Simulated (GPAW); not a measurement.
# Core-hole calculation of the As K edge in zinc-blende (GaAs)₁₋ₓ(InAs)ₓ at x = 0.125, part 2 of 3

Aim: the As K edge in zinc-blende (GaAs)₁₋ₓ(InAs)ₓ at x = 0.125, one member of a composition series.

GPAW 26.7.0; X-ray absorption from dipole matrix elements to empty bands, plane-wave PAW LDA.

So far. Step 3 (The field without a hole): The mesh shows a gap of only 0.14 eV, so the system is treated as a metal and the core electron is put at the Fermi level (neutral cell).

### Step 5. Spectrum with XCH, As atom 2

The holes are 8.1 Å apart. In GPAW the data set carries the hole's charge, so charge=0 means a charged cell and charge=-1 a neutral one. The excited electron is kept in the cell, where it fills the lowest empty states and screens the hole. After the field has converged, empty bands are computed with the density fixed and the dipole matrix elements are summed.

The absorber has 3 Ga at 2.44 Å and 1 In at 2.56 Å (distorted tetrahedral).

Contents of xas.py:

```python
import numpy as np
from ase import Atoms
from ase.parallel import parprint, paropen
from gpaw import GPAW, PW, FermiDirac, Mixer, MixerDif, setup_paths
from gpaw.test import gen
setup_paths.insert(0, '.')
gen('As', name='fch1s', xcname='LDA', corehole=(1, 0, 1), write_xml=True)
from gpaw.mpi import world
world.barrier()

atoms = Atoms('GaAsGaAsInAsGaAsGaAsGaAsGaAsGaAs',
    cell=[[0, 5.703625, 5.703625],
     [5.703625, 0, 5.703625],
     [5.703625, 5.703625, 0]],
    scaled_positions=[[0.0009024, 0.0005325, 0.9971883],
     [0.131025, 0.1116175, 0.1265148],
     [0.0009853, 0.0004504, 0.4965604],
     [0.1251472, 0.1258207, 0.6224609],
     [0.0004426, 0.5002859, 0.001393],
     [0.1303804, 0.6300244, 0.1302914],
     [0.0000652, 0.50074, 0.5009219],
     [0.1295756, 0.6298917, 0.6124201],
     [0.5015764, 0.9996222, 0.0011191],
     [0.6258682, 0.125566, 0.1253635],
     [0.4998924, 0.0005721, 0.5008384],
     [0.6261057, 0.1242805, 0.6257935],
     [0.5009396, 0.5008234, 0.9983206],
     [0.6117433, 0.6290266, 0.1296642],
     [0.4999655, 0.4990089, 0.5000062],
     [0.6251037, 0.6256815, 0.6235806]],
    pbc=True)
atoms.calc = calc = GPAW(legacy_gpaw=True, mode=PW(400, force_complex_dtype=True), xc='LDA', setups={1: 'fch1s'},
    kpts={'size': (3, 3, 3), 'gamma': True}, occupations=FermiDirac(0.1),
    charge=-1, mixer=Mixer(0.1, 5, 50), maxiter=150,
    convergence={'density': 0.0001, 'eigenstates': 1e-6}, txt='scf.txt')
energy = atoms.get_potential_energy() + calc.get_reference_energy()
ef = calc.get_fermi_level()
out = dict(energy=energy, fermi=ef, forces=atoms.get_forces().tolist())
parprint(f'all-electron energy {energy:.4f} eV, Fermi level {ef:.4f} eV')
ev = np.array([[calc.get_eigenvalues(k, s) for k in range(len(calc.get_ibz_k_points()))] for s in range(calc.get_number_of_spins())])
out['homo'], out['lumo'], out['counts'] = ev[ev < ef].max(), ev[ev > ef].min(), sorted(set((ev < ef).sum((0, 2)).tolist()))
out['filled'] = (ev[:, 0] < ef).sum(1).tolist()

from ase.units import Ha
from gpaw.xas import dipole_matrix_elements
nb = int(calc.get_number_of_electrons() / 2) + 190
top, nb = nb, nb + 8 + nb // 12
nscf = calc.fixed_density(kpts={'size': (4, 4, 4), 'gamma': True}, nbands=nb,
    convergence={'bands': top, 'eigenstates': 5e-3}, maxiter=60, txt='nscf.txt')
cell = atoms.cell.array
ops = [cell.T @ U.T @ np.linalg.inv(cell.T) for U in nscf.wfs.kd.symmetry.op_scc]
E = np.arange(-6, 30, 0.1)
fwhm = np.interp(E, [4, 25], [2.14, 3.5])
Y, X, zero, highest = 0, 0, 1e9, 1e9
for spin in range(nscf.get_number_of_spins()):
    wfs = nscf.wfs
    mine = wfs.bd.get_slice()  # this rank's bands
    A = dipole_matrix_elements(wfs.setups[1])
    eps = np.zeros((wfs.kd.nibzkpts, nb))
    d = np.zeros((3, A.shape[1], wfs.kd.nibzkpts, nb), complex)
    for kpt in wfs.kpt_u:
        if kpt.s == spin and 1 in kpt.P_ani:
            eps[kpt.k, mine] = kpt.eps_n * Ha
            d[:, :, kpt.k, mine] = (kpt.weight * wfs.nspins / 2) ** 0.5 * np.inner(A, kpt.P_ani[1])
    world.sum(eps)
    world.sum(d)
    T = np.einsum('amkn,bmkn->abkn', d, d.conj()).real
    T = sum(np.einsum('ai,ijkn,bj->abkn', R, T, R) for R in ops) / len(ops)
    empty = eps > ef
    zero, highest = min(zero, eps[empty].min()), min(highest, eps[:, top - 1].min())
    lines = [(eps, T, empty)] if spin == 0 else lines + [(eps, T, empty)]
for eps, T, empty in lines:
    f = np.einsum('aakn->akn', T).reshape(3, -1)
    x = eps.ravel() - zero
    w = np.interp(x, E, fwhm) / 2.35482
    g = np.exp(-0.5 * ((E[:, None] - x) / w) ** 2) / (w * (2 * np.pi) ** 0.5)
    Y = Y + (f * empty.ravel()) @ g.T
    X = X + (f * ~empty.ravel()) @ g.T
out.update(E=E.round(2).tolist(), xas=Y.tolist(), xes=X.tolist(), zero=zero, valid=highest - zero, nk=len(eps), nb=nb)
for i in range(0, len(E), 10):
    parprint(f'{E[i]:7.2f}', *(f'{v:10.3e}' for v in Y[:, i]))
import json
with paropen('out.json', 'w') as f:
    json.dump(out, f)
```

The run is started by

```console
OMP_NUM_THREADS=1 mpirun -n 4 gpaw python xas.py
```

Numbers of over 12 decimals in the logs are rounded to 6 here.

Log:

```text
Input parameters:
  charge: -1
  convergence: {density: 0.0001,
                eigenstates: 1e-06}
  kpts: {gamma: True,
         size: (3, 3, 3)}
  maxiter: 150
  mixer: {backend: pulay,
          beta: 0.1,
          method: separate,
          nmaxold: 5,
          weight: 50}
  mode: {ecut: 400.0,
         force_complex_dtype: True,
         name: pw}
  occupations: {fixmagmom: False,
                name: fermi-dirac,
                width: 0.1}
  setups: {1: fch1s}

Initialize ...

[... PAW data sets ...]

Reference energy: -1008959.718999  # eV

Spin-paired calculation

[... convergence settings ...]
Symmetries present (total): 1
  [... symmetry matrices ...]

27 k-points: 3 x 3 x 3 Monkhorst-Pack grid
14 k-points in the irreducible part of the Brillouin zone
       k-points in crystal coordinates                weights
   0:     0.00000000    0.00000000    0.00000000          1/27
   1:     0.00000000    0.00000000    0.33333333          2/27
   2:     0.00000000    0.33333333   -0.33333333          2/27
   3:     0.00000000    0.33333333    0.00000000          2/27
   4:     0.00000000    0.33333333    0.33333333          2/27
   5:     0.33333333   -0.33333333   -0.33333333          2/27
   6:     0.33333333   -0.33333333    0.00000000          2/27
   7:     0.33333333   -0.33333333    0.33333333          2/27
   8:     0.33333333    0.00000000   -0.33333333          2/27
   9:     0.33333333    0.00000000    0.00000000          2/27
          ...
  13:     0.33333333    0.33333333    0.33333333          2/27

Wave functions: Plane wave expansion
  Cutoff energy: 400.000 eV
  Number of coefficients (min, max): 6726, 6748
  Pulay-stress correction: 0.000000 eV/Ang^3 (de/decut=0.000000)
  Using FFTW library
  Wavefunction extrapolation:
    Improved wavefunction reuse through dual PAW basis

Occupation numbers: Fermi-Dirac:
  width: 0.1000  # eV

Eigensolver
   Davidson(niter=2)

Densities:
  Coarse grid: 40*40*40 grid
  Fine grid: 80*80*80 grid
  Total Charge: 0.000000

Density mixing:
  Method: separate
  Backend: pulay
  Linear mixing parameter: 0.1
  old densities: 5
  Width of damping distribution: 1.1
  Damping of long wavelength oscillations: 50

[... Hamiltonian set-up ...]
Number of atoms: 16
Number of atomic orbitals: 69
Number of bands in calculation: 49
Number of valence electrons: 75
Bands to converge: occupied

... initialized

Initializing position-dependent things.

Density initialized from atomic densities
Creating initial wave functions:
  49 bands from LCAO basis set

                          As
                   Ga         Ga
                 As
                     Ga
                   As
          As            As
              Ga
               As
                   Ga
                 As
           In        Ga
        As
            Ga

Atomic positions and initial magnetic moments

Positions:
   0 Ga     5.690625    5.692735    0.008184    ( 0.0000,  0.0000,  0.0000)
   1 As     1.358217    1.468910    1.383942    ( 0.0000,  0.0000,  0.0000)
   2 Ga     2.834763    2.837814    0.008189    ( 0.0000,  0.0000,  0.0000)
   3 As     4.267918    4.264076    1.431427    ( 0.0000,  0.0000,  0.0000)
   4 In     2.861388    0.010470    2.855968    ( 0.0000,  0.0000,  0.0000)
   5 As     4.336556    1.486774    4.337064    ( 0.0000,  0.0000,  0.0000)
   6 Ga     5.713104    2.857443    2.856405    ( 0.0000,  0.0000,  0.0000)
[...]
13 As     4.327288    4.228710    7.076886    ( 0.0000,  0.0000,  0.0000)
  14 Ga     5.698007    5.703464    5.697775    ( 0.0000,  0.0000,  0.0000)
  15 As     7.125323    7.122027    7.134010    ( 0.0000,  0.0000,  0.0000)

Unit cell:
           periodic     x           y           z      points  spacing
  1. axis:    yes    0.000000    5.703625    5.703625    40     0.1646
  2. axis:    yes    5.703625    0.000000    5.703625    40     0.1646
  3. axis:    yes    5.703625    5.703625    0.000000    40     0.1646

  Lengths:   8.066144   8.066144   8.066144
  Angles:   60.000000  60.000000  60.000000

Effective grid spacing dv^(1/3) = 0.1797

iter:   1   -89.333415
iter:   2   -87.695162   -1.95  -0.91
iter:   3   -85.898076   -1.33  -0.97
iter:   4   -85.938591   -2.12  -1.23
iter:   5   -85.711997   -2.39  -1.34
iter:   6   -85.722337   -2.53  -1.92
iter:   7   -85.676616   -3.05  -2.10
iter:   8   -85.677108   -4.26  -2.66
iter:   9   -85.675579c  -4.40  -2.64
iter:  10   -85.675573c  -5.44  -3.07
iter:  11   -85.675529c  -5.53  -3.23
iter:  12   -85.675557c  -6.08c -3.38
iter:  13   -85.675552c  -6.92c -3.58
iter:  14   -85.675528c  -6.91c -3.72
iter:  15   -85.675530c  -7.05c -3.85
iter:  16   -85.675522c  -7.73c -3.94
iter:  17   -85.675524c  -7.60c -4.15c

Converged after 17 iterations.

Dipole moment: (-28.024545, -26.245936, -28.424959) |e|*Ang

Energy contributions relative to reference atoms: (reference = -1008959.718999)

Kinetic:       +235.806108
Potential:     -215.224532
External:        +0.000000
XC:            -106.609592
Entropy (-ST):   -0.061167
Local:           +0.383075
SIC:             +0.000000
--------------------------
Free energy:    -85.706107
Extrapolated:   -85.675524

Showing only first 2 kpts
 Kpt  Band  Eigenvalues  Occupancy
  0    35      4.53923    1.99998
  0    36      4.54951    1.99998
  0    37      4.55172    1.99998
  0    38      5.24696    1.97762

  1    35      4.17345    2.00000
  1    36      4.20592    2.00000
  1    37      5.45890    1.82776
[...]
Fermi level: 5.69510

No gap
No difference between direct/indirect transitions

Forces in eV/Ang:
  0 Ga   -0.48542   -0.60059   -0.50992
  1 As   -0.03997    0.04255   -0.03485
  2 Ga    0.63506    0.51820   -0.49248
  3 As    0.00576    0.01513    0.14944
  4 In    0.48419   -0.48383    0.48335
  5 As   -0.00032    0.13732    0.01897
  6 Ga    0.02198   -0.04924   -0.13170
[...]
13 As    0.01789   -0.01228   -0.13481
 14 Ga    0.04957    0.13882    0.05135
 15 As    0.01753   -0.00035    0.00488
Scalar-relativistic atomic LDA calculation for As (Arsenic, Z=33)
Core hole in 1s state (1s occupation: 1.0)
600 radial gridpoints.
|------------------------------------------------|
|------------------------------------------------|
[... the atom generator's iteration count ...]

Energy contributions:
-------------------------
Kinetic:    +1848.221203
XC:           -71.222916
Potential:  -3597.180510
-------------------------
Total:      -1820.182222

state      eigenvalue         ekin         rmax
-----------------------------------------------
1s^1.0 :  -444.459913   558.285946        0.030
2s^2.0 :   -58.180552   111.436223        0.167
2p^6.0 :   -52.176827   110.075392        0.132
3s^2.0 :    -8.028461    26.279806        0.509
3p^6.0 :    -5.986494    24.168502        0.501
3d^10.0:    -2.371475    19.328099        0.450
4s^2.0 :    -0.979366     3.858684        1.503
4p^3.0 :    -0.574271     2.680492        1.743
-----------------------------------------------
(units: Bohr and Hartree)

Generating PAW setup
Kinetic energy of the core from tauc = 1852.031774
Cutoffs:
rc(s)=2.000
rc(p)=2.000
rc(d)=2.000
rc(vbar)=1.800
rc(comp)=2.000
rc(nct)=2.000

Kinetic energy of the core states: 1832.462358
Charge: 1.0
Core electrons: 27.0
Valence electrons: 5.0
Pseudo-core charge: 0.757500
Shape function alpha=2.500
Pseudo-electron charge 6.380557
state    eigenvalue         norm
--------------------------------
4s(2) :    -0.979366     1.263349
*s    :     0.020634
4p(3) :    -0.574271     1.032119
*p    :     0.425729
*d    :     0.000000
--------------------------------

Diagonalizing with gridspacing h=0.050

state   all-electron     PAW
-------------------------------
4s:      -0.979366    -0.979786
4p:      -0.574271    -0.574667
*d:                   -0.129500
*f:                   -0.019130
-------------------------------
all-electron energy -1009045.3945 eV, Fermi level 5.6951 eV
[...]
27.00  7.900e-08  7.836e-08  7.860e-08
  28.00  6.569e-08  6.509e-08  6.529e-08
  29.00  5.882e-08  5.826e-08  5.843e-08
```

Wall time 5.6 min (4 MPI ranks of Arm Neoverse V2, shared host); peak memory 0.75 GiB; 22 min of CPU time.

The As K spectrum, As atom 2, excited-electron core hole (neutral cell) (energy from the lowest empty level; intensity scaled to a mean of 1 over the first 20 eV):

```
E (eV)  intensity
 -2.00       0.02
 -1.25       0.11
 -0.50       0.40
  0.25       0.85
  1.00       1.16
  1.75       1.23
  2.50       1.32
  3.25       1.49
  4.00       1.45
  4.75       1.31
  5.50       1.28
  6.25       1.31
  7.00       1.25
  7.75       1.15
  8.50       1.01
  9.25       0.86
 10.00       0.76
 10.75       0.77
 11.50       0.80
 12.25       0.82
 13.00       0.80
 13.75       0.76
 14.50       0.74
 15.25       0.76
 16.00       0.81
 16.75       0.85
 17.50       0.85
 18.25       0.82
 19.00       0.82
 19.75       0.85
 20.50       0.88
 21.25       0.90
 22.00       0.91
 22.75       0.94
 23.50       0.97
 24.25       0.98
 25.00       0.94
 25.75       0.86
 26.50       0.75
```

Main maxima below 26 eV (height): 3.6 eV (1.50), 6.2 eV (1.31), 12.2 eV (0.82), 17.0 eV (0.85) and 24.0 eV (0.98). A K edge sees empty p states on the absorber.

The energy difference (zero at 11881 eV) isn't read as a photon energy: for so heavy an absorber the terms left out (the hole's spin, the functional's error) amount to tens of eV or more.

### Step 6. Reference energy of the cell

The absorbing element, whose data set is made anew, changes for the next run, so it gets a reference energy of its own.

Contents of scf.py:

```python
import numpy as np
from ase import Atoms
from ase.parallel import parprint, paropen
from gpaw import GPAW, PW, FermiDirac, Mixer, MixerDif, setup_paths
from gpaw.test import gen
setup_paths.insert(0, '.')
gen('Ga', name='nch1s', xcname='LDA', corehole=(1, 0, 0), write_xml=True)
from gpaw.mpi import world
world.barrier()

atoms = Atoms('GaAsGaAsInAsGaAsGaAsGaAsGaAsGaAs',
    cell=[[0, 5.703625, 5.703625],
     [5.703625, 0, 5.703625],
     [5.703625, 5.703625, 0]],
    scaled_positions=[[0.0009024, 0.0005325, 0.9971883],
     [0.131025, 0.1116175, 0.1265148],
     [0.0009853, 0.0004504, 0.4965604],
     [0.1251472, 0.1258207, 0.6224609],
     [0.0004426, 0.5002859, 0.001393],
     [0.1303804, 0.6300244, 0.1302914],
     [0.0000652, 0.50074, 0.5009219],
     [0.1295756, 0.6298917, 0.6124201],
     [0.5015764, 0.9996222, 0.0011191],
     [0.6258682, 0.125566, 0.1253635],
     [0.4998924, 0.0005721, 0.5008384],
     [0.6261057, 0.1242805, 0.6257935],
     [0.5009396, 0.5008234, 0.9983206],
     [0.6117433, 0.6290266, 0.1296642],
     [0.4999655, 0.4990089, 0.5000062],
     [0.6251037, 0.6256815, 0.6235806]],
    pbc=True)
atoms.calc = calc = GPAW(legacy_gpaw=True, mode=PW(400, force_complex_dtype=True), xc='LDA', setups={0: 'nch1s'},
    kpts={'size': (3, 3, 3), 'gamma': True}, occupations=FermiDirac(0.1),
    charge=0, mixer=Mixer(0.1, 5, 50), maxiter=150,
    convergence={'density': 0.0001, 'eigenstates': 1e-6}, txt='scf.txt')
energy = atoms.get_potential_energy() + calc.get_reference_energy()
ef = calc.get_fermi_level()
out = dict(energy=energy, fermi=ef, forces=atoms.get_forces().tolist())
parprint(f'all-electron energy {energy:.4f} eV, Fermi level {ef:.4f} eV')
ev = np.array([[calc.get_eigenvalues(k, s) for k in range(len(calc.get_ibz_k_points()))] for s in range(calc.get_number_of_spins())])
out['homo'], out['lumo'], out['counts'] = ev[ev < ef].max(), ev[ev > ef].min(), sorted(set((ev < ef).sum((0, 2)).tolist()))
out['filled'] = (ev[:, 0] < ef).sum(1).tolist()
import json
with paropen('out.json', 'w') as f:
    json.dump(out, f)
```

The run is started by

```console
OMP_NUM_THREADS=1 mpirun -n 4 gpaw python scf.py
```

Log:

```text
Input parameters:
  convergence: {density: 0.0001,
                eigenstates: 1e-06}
  kpts: {gamma: True,
         size: (3, 3, 3)}
  maxiter: 150
  mixer: {backend: pulay,
          beta: 0.1,
          method: separate,
          nmaxold: 5,
          weight: 50}
  mode: {ecut: 400.0,
         force_complex_dtype: True,
         name: pw}
  occupations: {fixmagmom: False,
                name: fermi-dirac,
[...]
4s(2) :    -0.336865     1.140380
*s    :     0.663135
4p(1) :    -0.100461     1.012264
*p    :     0.899539
*d    :     0.000000
--------------------------------

Diagonalizing with gridspacing h=0.050

state   all-electron     PAW
-------------------------------
4s:      -0.336865    -0.337024
4p:      -0.100461    -0.100552
*d:                    0.030615
*f:                    0.065359
-------------------------------
all-electron energy -1020925.9806 eV, Fermi level 4.7971 eV
[key lines of the parts left out:]
Converged after 15 iterations.
Dipole moment: (-27.229849, -25.514146, -27.652681) |e|*Ang
Free energy:    -76.044972
Fermi level: 4.79713
```

It took 37 s on 4 MPI ranks; peak memory 0.33 GiB; 2.4 min of CPU time.

Reference energy: -1020925.981 eV with the cores included.

(Continued in part 3 of 3.)

[Banner, clock and machine lines of the logs are left out without a mark of their own.]

[Logs are printed without paths, hosts, clocks, repeated set-up lines and the standing remarks that a program may print on its own settings, such as how far it seeks lower states.]

[Hosts, paths, dates, database ids (printed as entryN), source tags and the programs' standing remarks are cut or masked in the printed files.]

[Lists of maxima count a maximum above −3 eV only where it reaches 4 % of the highest in the window and stands out from its surroundings by 2 % of it (1.5 % where it reaches 55 %); shoulders and weaker maxima are passed over, and of the rest the first, up to two pre-edge ones and the few strongest are named.]
